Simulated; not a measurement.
# F on Cr(100): change of the work function

Aim: the work function of Cr(100) at several coverages of F (hollow site), and the dipole that each adsorbate carries.

Program: an electronic-structure code. Level of theory: plane-wave DFT, PBEsol, built-in PAW, in the first sound run; inputs show where later runs differ. Results are calculated unless marked as measured.

## (1) Set-up

The cell holds 5 atoms: 5 Cr. Its edges and angles: a = 2.880 Å, b = 2.880 Å, c = 23.760 Å, α = 90.0°, β = 90.0°, γ = 90.0°. Vacuum lies along c.

## (2) The clean slab

The bare slab comes first, as the zero from which every change is counted. The two lowest layers are held at bulk places and the upper ones relax. The dipole correction removes the false field that a one-sided slab makes across the periodic vacuum, so each face gets a flat vacuum level of its own.

File input.yaml:

```yaml
crystal:
  lattice:
    - [2.88, 0.0, 0.0]
    - [0.0, 2.88, 0.0]
    - [0.0, 0.0, 23.76]
  atoms:
    - { symbol: Cr, position: [0.0, 0.0, 0.3787878788], spin: 2.0 }
    - { symbol: Cr, position: [0.5, 0.5, 0.4393939394], spin: -2.0 }
    - { symbol: Cr, position: [0.0, 0.0, 0.5], spin: 2.0 }
    - { symbol: Cr, position: [0.5, 0.5, 0.5606060606], spin: -2.0 }
    - { symbol: Cr, position: [0.0, 0.0, 0.6212121212], spin: 2.0 }
magnetization:
  spin_polarized: true
kpoints:
  mp_grid: { grid: [10, 10, 1] }
hamiltonian:
  xc: pbesol
scf:
  occupations: { method: fermi_dirac, width: 0.1 }
  convergence: { dr2_threshold: 1.0e-08 }
efield:
  axis: 3
  dipole_correction: true
  ramp_position: 0.97
  ramp_width: 0.06
relax:
  f_tol: 0.02
  max_steps: 60
  constraints: [{ sites: [0, 1] }]
output:
  write_potential: true
  write_density: true
  volumetric_format: npy
```

Command:

```bash
> dft run input.yaml --threads 4 --pin off --max-ram 12288MiB --backend cpu --events-out ev --progress --plain --runs-dir out
```

Numbers of over 12 decimals in the logs are rounded to 6 here.

Log:

```text
Engine: dft, aarch64-unknown-linux-gnu
Pseudopotentials: kind: paw
Pseudopotential: Cr, paw, valence charge 14, recommended cutoff 420 eV (normal), Cr.paw
Functional definition: PBEsol
  exchange = pbesol_x
  correlation = pbesol_c
Crystal: 5 atoms, lattice volume = 197.075 Å³
Basis set: ecut = 420 eV, 3843 PW (Γ), exchange–correlation on 40×40×320 points (8 copies of the dense FFT grid, shifted against one another)
Bands: 48, of which v1, the nominal top of the filled ones, is band 35 counted from 1 (34 counted from 0)
Symmetry: 8 space group operations
k-points: 21 of 100
Non-local potential: Cr, projectors of the file, l = 0: 3, l = 1: 2, l = 2: 3, l = 3: 1
PAW form: soft (Blöchl's): semilocal exchange-correlation on the pseudo side does not see the compensation charge
PAW frozen core: Cr, regenerated for the run's functional, and the local potential with it (the file was generated under x = pbe(κ = 0.804, μ = 0.219515), c = pbe(β = 0.066725))
PAW one-centre angular grid: Cr, 590 points (default); XC on 64 Gauss nodes
Initial density: superposition of atomic densities (neutral atoms: chi_scale 0, normalization atom)
Starting moments: Σ|m| = 10 μB on 5 of 5 sites
Initial wavefunctions: pseudopotential atomic-orbital guess
Functional: x = pbesol(κ = 0.804, μ = 0.123457), c = pbesol(β = 0.046)
SCF iter   1: F=—  HF=-16752.421656 eV  |F-HF|=—  |Δ(HF+E_count)|=         —  Δρ=6.41e-2 (↑5.90e-2 ↓6.41e-2)  dr2=3.58e1  dr2_m=5.54e-1  M=2.506 μB ∫|m|=7.717 μB  β_m=1.00  ethr=3.10e-3  p=0.000 e·Å  D=1.06e-13 V/Å  ΔV_dip=-0.00 eV  dr2_dipole=8.76e-9  V_vac-E_F(+/−)=6.26/6.26 eV  ⟨swp⟩=10.1  Hψ=9793  notcnv=0
Mixer restart at iter 1: flushing history
efield: sawtooth ramp at fractional position 0.9700 (set: `efield.ramp_position`, or a place that a band, a saddle search or an elastic batch's reference lends), width 0.0600; the density the first Hamiltonian is built on has a dipole p = 0.000 e·Å; the dipole correction subtracts the counter field D = 1.06e-13 V/Å, which shifts the + side's vacuum level by -0.00 eV against the − side's; the planar-averaged density in the ramp window peaks in size at 2.0e-6 e/Å³
preconditioner: auto → LDOS  [metal: Δε(μ)=0.012 eV  Ē_g=4.782 eV  σ=0.100 eV  W_gap=0.03  n_scr=36 (ndim 8)  ℏωp=14.5 eV  f_vac=0.603  D(μ)=3.77/eV (n_scr^D=14)]
spin=Collinear: LDOS preconditioning applied to the charge; magnetization (m = ρ↑ − ρ↓) channel mixes plain (no charge-response kernel on spin).
SCF iter   2: F=—  HF=-16742.655189 eV  |F-HF|=—  |Δ(HF+E_count)|=    9.77e0  Δρ=2.49e-2 (↑1.70e-2 ↓2.49e-2)  dr2=5.27e0  dr2_m=1.78e-1  M=2.785 μB ∫|m|=8.424 μB  β_m=0.35  ethr=3.10e-3  p=0.000 e·Å  D=2.20e-5 V/Å  ΔV_dip=-0.00 eV  dr2_dipole=2.56e-7  V_vac-E_F(+/−)=5.25/5.25 eV  ⟨swp⟩=3.2  Hψ=5398  notcnv=0
density mixer auto → msr1: a metal under ldos (density of states about μ 2.50 of a free-electron gas's, 36 screened modes)
SCF iter   3: F=—  HF=-16741.756133 eV  |F-HF|=—  |Δ(HF+E_count)|=   8.99e-1  Δρ=1.60e-2 (↑1.26e-2 ↓1.60e-2)  dr2=5.01e-1  dr2_m=2.65e-1  M=2.995 μB ∫|m|=8.691 μB  β_m=0.60  ethr=3.10e-3  p=0.000 e·Å  D=1.94e-5 V/Å  ΔV_dip=-0.00 eV  dr2_dipole=1.57e-7  V_vac-E_F(+/−)=4.57/4.57 eV  ⟨swp⟩=2.3  Hψ=3455  notcnv=0
SCF iter   4: F=—  HF=-16741.892385 eV  |F-HF|=—  |Δ(HF+E_count)|=   1.36e-1  Δρ=6.47e-3 (↑6.42e-3 ↓6.47e-3)  dr2=1.41e-2  dr2_m=7.16e-2  M=3.352 μB ∫|m|=8.947 μB  β_m=0.80  ethr=7.16e-4  p=0.000 e·Å  D=1.28e-5 V/Å  ΔV_dip=-0.00 eV  dr2_dipole=2.12e-10  V_vac-E_F(+/−)=4.06/4.06 eV  ⟨swp⟩=3.2  Hψ=3549  notcnv=0
SCF iter   5: F=—  HF=-16742.189679 eV  |F-HF|=—  |Δ(HF+E_count)|=         —  Δρ=1.82e-2 (↑1.82e-2 ↓1.30e-2)  dr2=9.29e-2  dr2_m=4.29e-1  M=4.015 μB ∫|m|=10.213 μB  β_m=0.80  ethr=2.02e-5  p=-0.000 e·Å  D=-1.68e-6 V/Å  ΔV_dip=0.00 eV  dr2_dipole=2.09e-9  V_vac-E_F(+/−)=3.94/3.94 eV  ⟨swp⟩=3.0  Hψ=4718  notcnv=0
SCF iter   6: F=—  HF=-16742.110470 eV  |F-HF|=—  |Δ(HF+E_count)|=   7.92e-2  Δρ=5.68e-3 (↑4.02e-3 ↓5.68e-3)  dr2=5.56e-2  dr2_m=3.05e-2  M=4.123 μB ∫|m|=10.611 μB  β_m=0.78  ethr=2.02e-5  p=-0.000 e·Å  D=-1.66e-5 V/Å  ΔV_dip=0.00 eV  dr2_dipole=6.85e-11  V_vac-E_F(+/−)=3.73/3.73 eV  ⟨swp⟩=2.8  Hψ=4552  notcnv=0
SCF iter   7: F=—  HF=-16742.099006 eV  |F-HF|=—  |Δ(HF+E_count)|=   1.15e-2  Δρ=1.98e-3 (↑1.98e-3 ↓9.47e-4)  dr2=4.27e-3  dr2_m=3.27e-3  M=4.048 μB ∫|m|=10.360 μB  β_m=0.76  ethr=2.02e-5  p=-0.000 e·Å  D=-3.71e-6 V/Å  ΔV_dip=0.00 eV  dr2_dipole=8.42e-10  V_vac-E_F(+/−)=3.82/3.82 eV  ⟨swp⟩=2.1  Hψ=4158  notcnv=0  defer=1
SCF iter   8: F=—  HF=-16742.098828 eV  |F-HF|=—  |Δ(HF+E_count)|=   1.78e-4  Δρ=8.23e-4 (↑6.38e-4 ↓8.23e-4)  dr2=8.01e-4  dr2_m=7.78e-4  M=4.048 μB ∫|m|=10.329 μB  β_m=0.85  ethr=6.10e-6  p=-0.000 e·Å  D=-1.93e-6 V/Å  ΔV_dip=0.00 eV  dr2_dipole=6.34e-10  V_vac-E_F(+/−)=3.82/3.82 eV  ⟨swp⟩=2.6  Hψ=3617  notcnv=0  defer=1
SCF iter   9: F=—  HF=-16742.098777 eV  |F-HF|=—  |Δ(HF+E_count)|=   5.05e-5  Δρ=4.39e-4 (↑4.39e-4 ↓1.47e-4)  dr2=3.05e-4  dr2_m=1.14e-4  M=4.053 μB ∫|m|=10.345 μB  β_m=0.84  ethr=1.14e-6  p=-0.000 e·Å  D=-7.36e-7 V/Å  ΔV_dip=0.00 eV  dr2_dipole=3.50e-11  V_vac-E_F(+/−)=3.81/3.81 eV  ⟨swp⟩=2.4  Hψ=3174  notcnv=0  defer=1
SCF iter  10: F=—  HF=-16742.098735 eV  |F-HF|=—  |Δ(HF+E_count)|=   4.22e-5  Δρ=1.77e-4 (↑1.77e-4 ↓1.08e-4)  dr2=4.73e-5  dr2_m=2.83e-5  M=4.055 μB ∫|m|=10.354 μB  β_m=0.69  ethr=4.35e-7  p=-0.000 e·Å  D=-5.62e-7 V/Å  ΔV_dip=0.00 eV  dr2_dipole=4.25e-11  V_vac-E_F(+/−)=3.80/3.80 eV  ⟨swp⟩=2.3  Hψ=3455  notcnv=0  defer=1
SCF iter  11: F=—  HF=-16742.098719 eV  |F-HF|=—  |Δ(HF+E_count)|=   1.66e-5  Δρ=3.74e-5 (↑3.21e-5 ↓3.74e-5)  dr2=2.10e-6  dr2_m=1.61e-6  M=4.055 μB ∫|m|=10.353 μB  β_m=0.71  ethr=6.76e-8  p=-0.000 e·Å  D=-2.42e-7 V/Å  ΔV_dip=0.00 eV  dr2_dipole=2.08e-12  V_vac-E_F(+/−)=3.80/3.80 eV  ⟨swp⟩=3.3  Hψ=3743  notcnv=0  defer=1
SCF iter  12: F=—  HF=-16742.098719 eV  |F-HF|=—  |Δ(HF+E_count)|=   1.38e-7  Δρ=7.92e-6 (↑7.92e-6 ↓5.10e-6)  dr2=9.74e-8  dr2_m=6.04e-8  M=4.055 μB ∫|m|=10.353 μB  β_m=0.71  ethr=3.01e-9  p=-0.000 e·Å  D=-1.40e-7 V/Å  ΔV_dip=0.00 eV  dr2_dipole=1.26e-10  V_vac-E_F(+/−)=3.80/3.80 eV  ⟨swp⟩=3.4  Hψ=4254  notcnv=0  defer=1
SCF iter  13: F=—  HF=-16742.098719 eV  |F-HF|=—  |Δ(HF+E_count)|=   1.03e-7  Δρ=5.19e-6 (↑4.54e-6 ↓5.19e-6)  dr2=4.18e-8  dr2_m=3.56e-8  M=4.055 μB ∫|m|=10.353 μB  β_m=0.73  ethr=1.39e-10  p=-0.000 e·Å  D=-5.80e-8 V/Å  ΔV_dip=0.00 eV  dr2_dipole=1.44e-11  V_vac-E_F(+/−)=3.80/3.80 eV  ⟨swp⟩=3.3  Hψ=4352  notcnv=0  defer=1
[...]
efield: sawtooth ramp at fractional position 0.9700 (set: `efield.ramp_position`, or a place that a band, a saddle search or an elastic batch's reference lends), width 0.0600; the density the first Hamiltonian is built on has a dipole p = -0.000 e·Å; the dipole correction subtracts the counter field D = -3.81e-4 V/Å, which shifts the + side's vacuum level by +0.01 eV against the − side's; the planar-averaged density in the ramp window peaks in size at 2.5e-6 e/Å³
preconditioner: auto → LDOS  [metal: Δε(μ)=0.020 eV  Ē_g=3.887 eV  σ=0.100 eV  W_gap=0.05  n_scr=12 (ndim 8)  ℏωp=14.5 eV  f_vac=0.621  D(μ)=3.66/eV (n_scr^D=12)]
spin=Collinear: LDOS preconditioning applied to the charge; magnetization (m = ρ↑ − ρ↓) channel mixes plain (no charge-response kernel on spin).
SCF iter   2: F=—  HF=-16742.184977 eV  |F-HF|=—  |Δ(HF+E_count)|=   8.44e-5  Δρ=3.20e-4 (↑3.20e-4 ↓3.14e-4)  dr2=6.01e-4  dr2_m=7.72e-5  M=3.876 μB ∫|m|=9.304 μB  β_m=0.40  ethr=1.91e-6  p=-0.000 e·Å  D=-3.22e-4 V/Å  ΔV_dip=0.01 eV  dr2_dipole=1.32e-4  V_vac-E_F(+/−)=3.79/3.78 eV  ⟨swp⟩=1.9  Hψ=2798  notcnv=0  defer=1
density mixer auto → msr1: a metal under ldos (density of states about μ 2.24 of a free-electron gas's, 36 screened modes)
SCF iter   3: F=—  HF=-16742.184845 eV  |F-HF|=—  |Δ(HF+E_count)|=   1.32e-4  Δρ=1.98e-4 (↑1.98e-4 ↓1.80e-4)  dr2=9.93e-5  dr2_m=5.00e-5  M=3.876 μB ∫|m|=9.298 μB  β_m=0.60  ethr=8.58e-7  p=-0.000 e·Å  D=-2.77e-4 V/Å  ΔV_dip=0.01 eV  dr2_dipole=2.56e-5  V_vac-E_F(+/−)=3.79/3.78 eV  ⟨swp⟩=2.0  Hψ=2484  notcnv=0  defer=1
SCF iter   4: F=—  HF=-16742.184917 eV  |F-HF|=—  |Δ(HF+E_count)|=   7.29e-5  Δρ=5.49e-5 (↑5.13e-5 ↓5.49e-5)  dr2=4.76e-6  dr2_m=3.35e-6  M=3.877 μB ∫|m|=9.307 μB  β_m=0.68  ethr=1.42e-7  p=-0.000 e·Å  D=-2.83e-4 V/Å  ΔV_dip=0.01 eV  dr2_dipole=4.71e-9  V_vac-E_F(+/−)=3.79/3.79 eV  ⟨swp⟩=2.2  Hψ=3339  notcnv=0  defer=1
SCF iter   5: F=—  HF=-16742.184922 eV  |F-HF|=—  |Δ(HF+E_count)|=   4.64e-6  Δρ=6.56e-5 (↑6.56e-5 ↓5.83e-5)  dr2=6.45e-6  dr2_m=5.94e-6  M=3.878 μB ∫|m|=9.311 μB  β_m=0.68  ethr=6.80e-9  p=-0.000 e·Å  D=-3.32e-4 V/Å  ΔV_dip=0.01 eV  dr2_dipole=2.74e-7  V_vac-E_F(+/−)=3.79/3.79 eV  ⟨swp⟩=2.9  Hψ=4041  notcnv=0  defer=1
SCF iter   6: F=—  HF=-16742.184923 eV  |F-HF|=—  |Δ(HF+E_count)|=   6.52e-7  Δρ=8.15e-6 (↑8.15e-6 ↓3.36e-6)  dr2=2.01e-7  dr2_m=3.46e-8  M=3.878 μB ∫|m|=9.312 μB  β_m=0.68  ethr=6.80e-9  p=-0.000 e·Å  D=-3.82e-4 V/Å  ΔV_dip=0.01 eV  dr2_dipole=2.75e-9  V_vac-E_F(+/−)=3.80/3.79 eV  ⟨swp⟩=2.0  Hψ=3527  notcnv=0  defer=1
SCF iter   7: F=—  HF=-16742.184923 eV  |F-HF|=—  |Δ(HF+E_count)|=   4.53e-8  Δρ=3.77e-6 (↑3.38e-6 ↓3.77e-6)  dr2=4.11e-8  dr2_m=1.50e-8  M=3.878 μB ∫|m|=9.312 μB  β_m=0.64  ethr=2.87e-10  p=-0.000 e·Å  D=-3.94e-4 V/Å  ΔV_dip=0.01 eV  dr2_dipole=1.10e-9  V_vac-E_F(+/−)=3.80/3.79 eV  ⟨swp⟩=3.4  Hψ=4488  notcnv=0  defer=1
SCF iter   8: F=—  HF=-16742.184923 eV  |F-HF|=—  |Δ(HF+E_count)|=   2.16e-8  Δρ=1.78e-6 (↑1.40e-6 ↓1.78e-6)  dr2=3.47e-9  dr2_m=4.24e-9  M=3.878 μB ∫|m|=9.313 μB  β_m=0.82  ethr=5.87e-11  p=-0.000 e·Å  D=-4.00e-4 V/Å  ΔV_dip=0.01 eV  dr2_dipole=1.46e-10  V_vac-E_F(+/−)=3.80/3.79 eV  ⟨swp⟩=2.8  Hψ=3844  notcnv=0  defer=1
SCF iter   9: F=—  HF=-16742.184923 eV  |F-HF|=—  |Δ(HF+E_count)|=   9.91e-9  Δρ=2.00e-6 (↑2.00e-6 ↓6.65e-7)  dr2=2.17e-8  dr2_m=9.57e-10  M=3.878 μB ∫|m|=9.313 μB  β_m=0.78  ethr=4.96e-12  p=-0.000 e·Å  D=-4.06e-4 V/Å  ΔV_dip=0.01 eV  dr2_dipole=2.89e-9  V_vac-E_F(+/−)=3.80/3.79 eV  ⟨swp⟩=3.7  Hψ=5082  notcnv=0  defer=1
SCF iter  10: F=-16742.184923 eV  HF=-16742.184923 eV  |F-HF|=8.50e-9  |Δ(HF+E_count)|=   1.19e-9  Δρ=5.59e-7 (↑5.59e-7 ↓3.40e-7)  dr2=7.10e-9  dr2_m=9.99e-11  M=3.878 μB ∫|m|=9.313 μB  ethr=4.96e-12  p=-0.000 e·Å  D=-4.08e-4 V/Å  ΔV_dip=0.01 eV  dr2_dipole=2.04e-9  V_vac-E_F(+/−)=3.80/3.79 eV  ⟨swp⟩=5.6  Hψ=11250  notcnv=0
SCF 5 converged in 10 iterations: F = -16742.184923 eV  dr2 = 7.10e-9
relax step   5: F+E_penalty+E_count = -16742.18492282 eV  Δ(F+E_penalty+E_count) = -5.879e-4 eV  max|allowed force component| = 5.715e-4 eV/Å  Δτ_max = 0.0088 Å  (10 SCF iters, accepted)
NSCF: frozen V_eff on 21 k-points
the band table was solved once a step of the walk had ended and its energy, with any forces and stress, was formed, with the checks that follow a solve (9061 applications of the Hamiltonian). They found nothing against the state; the energy, forces and stress were not computed again (output.eigenvalues in the input reference)
WARN: The output density's exchange-correlation potential varies sharply where the density is thin. Do not read a vacuum level from v_tot or v_xc, or from such a field of the output density. On a cell that repeats whose density bears no net charge and no dipole along the vacuum's axis use v_es (v_loc + v_h of the components); under efield.dipole_correction with no amplitude use v_es + v_field, which holds any externa [...]
SCF converged after 10 iterations
Magnetization: 3.8780 μB (36.9390 up, 33.0610 down)
Absolute magnetization: 9.3126 μB (∫|ρ↑−ρ↓|, with the PAW one-centre terms)
Spin contamination: 1.3695 ħ² per cell (⟨S²⟩ above its minimum at these occupations)
Per-site moments (μB) at R_I (Å): [(2.522663, 1.028838), (-1.309802, 1.014072), (1.033972, 1.014072), (-1.173411, 0.991343), (2.127695, 0.991343)]
Free energy (F): -16742.184923 eV
Harris-Foulkes:  -16742.184923 eV  (|F-HF|=8.50e-9)
Internal energy: -16742.059872 eV  (E = F + TS)
E sigma→0 (E₀):  -16742.122397 eV
Entropy (-TS):   -0.125051 eV (-25.010 meV/atom)
Fermi energy:    3.110844 eV
Dipole field:    D = -0.000347 V/Å  (p = -0.000378 e·Å, saw-weighted, corrected)
Work function:   Φ+ = 3.7962 eV   Φ− = 3.7880 eV
Levels:          The Fermi level and band energies are counted from a zero that moves with the ramp; work functions are not
--- Per-component energies (eV) ---
  E_band       = -1838.404356
  E_kinetic    = 1713.215432
  E_local      = -112409.942874  (includes V_loc(G=0)·N_el)
  E_nonlocal   = 411.202764
  E_hartree    = 55268.239865
  E_xc         = -689.922703
  E_vxc        = -883.668072  (∫ρ·V_xc dr)
  E_paw        = -5843.290566  (= ΣΔE_a)
  E_vpaw       = -1205.695321  (= ΣTr[D̂ρ^β])
  E_aug_tail   = 0.001773  (compensation charges beyond the density's cutoff)
  E_efield     = 0.000000  (sawtooth field / dipole correction)
  E_vefield    = -0.001502  (∫n·V_field dr)
  E_ewald      = 44807.636441
  E_core_change = 0.799998  (= ΣΔE_core)
  E_smearing   = -0.125051  (= −TS)
  E_closure    = 0.000000  (closes the sum)
  Σ components = -16742.184923   (vs F -16742.184923, Δ=0.00e0)
--- Forces (eV/Å), atoms counted from 1 ---
  atom   1  Cr     0.00000000     0.00000000     0.72361476
  atom   2  Cr    -0.00000000    -0.00000000    -0.72440622
  atom   3  Cr     0.00000000     0.00000000     0.00057151
  atom   4  Cr     0.00000000     0.00000000     0.00024409
  atom   5  Cr    -0.00000000    -0.00000000    -0.00008056
  max |Σ_I F_I| component: 5.64e-5 eV/Å
--- Band table (eV; the first three rows and the last of 42) ---
  k-point 0 ↑: bands = [... 31 lower, 2.2298, 2.2298, 2.2323, 2.2636, 2.3150, 2.3150, 2.6949, 3.0721, ... 9 higher]
  k-point 1 ↑: bands = [... 31 lower, 1.9963, 2.2584, 2.2858, 2.4131, 2.4809, 2.6556, 2.8436, 2.9243, ... 9 higher]
  k-point 2 ↑: bands = [... 31 lower, 1.6969, 2.1556, 2.2277, 2.2574, 2.6954, 2.8837, 2.9296, 3.1486, ... 9 higher]
  k-point 20 ↓: bands = [... 31 lower, 2.8703, 2.8703, 4.1159, 4.1513, 4.2444, 4.4135, 4.4834, 5.1045, ... 9 higher]
--- Relaxed structure (5 steps of the walk, 5 accepted, 0 SCFs on fresh bases) ---
  F+E_penalty+E_count = -16742.18492282 eV   max|allowed force component| = 5.715e-4 eV/Å
  atoms:
    - { symbol: Cr, position: [0.0, 0.0, 0.378788] }
    - { symbol: Cr, position: [0.500000, 0.500000, 0.439394] }
    - { symbol: Cr, position: [-4.2454975365968e-18, 0, 0.497351] }
    - { symbol: Cr, position: [0.500000, 0.500000, 0.558873] }
    - { symbol: Cr, position: [-1.3834693322636089e-17, 0, 0.612581] }
```

Wall time 58 s (4 threads of Arm Neoverse V2, shared host); peak memory 0.7 GiB; 3.8 min of CPU time.

Relaxation path:

| step | energy less that of the first step (eV) | largest force component (eV/Å) |
| --- | --- | --- |
| 1 | 0.0000 | 0.8742 |
| 2 | -0.0650 | 0.5335 |
| 3 | -0.0840 | 0.1919 |
| 4 | -0.0856 | 0.1011 |
| 5 | -0.0862 | 0.0006 |

Forces are held to the 8 operations that the run works with; a distortion that breaks them can't arise in this run.

The atoms that moved most (Å):

| atom | dx | dy | dz | length |
| --- | --- | --- | --- | --- |
| Cr5 | 0.000 | 0.000 | -0.205 | 0.205 |
| Cr3 | 0.000 | 0.000 | -0.063 | 0.063 |
| Cr4 | 0.000 | 0.000 | -0.041 | 0.041 |

This step gave:

```yaml
energy_at_zero_smearing: -16742.1224 eV
total_moment: 3.878 μB
site_moments: 2.523, -1.310, 1.034, -1.173, 2.128 μB
work_function_upper_face: 3.796 eV
dipole_along_the_normal: -3.78e-4 e·Å
```

Running mean over 1.44 Å of the planar mean; the ramp of the sawtooth is left out. The electron's electrostatic potential energy less the Fermi level by z:

| z (Å) | electron's electrostatic potential energy less the Fermi level (eV) |
| --- | --- |
| 3.0 | 3.79 |
| 3.5 | 3.79 |
| 4.0 | 3.79 |
| 4.5 | 3.79 |
| 5.0 | 3.78 |
| 5.5 | 3.77 |
| 6.0 | 3.72 |
| 6.5 | 3.60 |
| 7.0 | 3.22 |
| 7.5 | 2.04 |
| 8.0 | -1.29 |
| 8.5 | -5.81 |
| 9.0 | -8.87 |
| 9.5 | -9.60 |
| 10.0 | -9.77 |
| 10.5 | -10.1 |
| 11.0 | -10.3 |
| 11.5 | -10.2 |
| 12.0 | -9.77 |
| 12.5 | -9.63 |
| 13.0 | -9.95 |
| 13.5 | -10.9 |
| 14.0 | -11.1 |
| 14.5 | -9.89 |
| 15.0 | -6.36 |
| 15.5 | -1.71 |
| 16.0 | 1.87 |
| 16.5 | 3.18 |
| 17.0 | 3.59 |
| 17.5 | 3.73 |
| 18.0 | 3.77 |
| 18.5 | 3.79 |
| 19.0 | 3.79 |
| 19.5 | 3.80 |
| 20.0 | 3.80 |
| 20.5 | 3.80 |

Site moment by atom:

| atom | site moment (μB) |
| --- | --- |
| Cr1 | 2.52 |
| Cr2 | -1.31 |
| Cr3 | 1.03 |
| Cr4 | -1.17 |
| Cr5 | 2.13 |

The relaxation took 5 steps and lowered the energy by 0.086 eV; the largest force on the free atoms ends at 5.7e-4 eV/Å.

The work function of the upper face is 3.80 eV.

(Part 1 of 6 ends here.)

[Logs are printed without paths, hosts, clocks, repeated set-up lines and the standing remarks that a program may print on its own settings, such as how far it seeks lower states.]

[Hosts, paths, dates, database ids (printed as entryN), source tags and the programs' standing remarks are cut or masked in the printed files.]

[Maps of the electrostatic potential energy from the program leave out the sawtooth potential of an applied field or a dipole correction, so their vacuum need not be flat; planar profiles and work functions include it.]
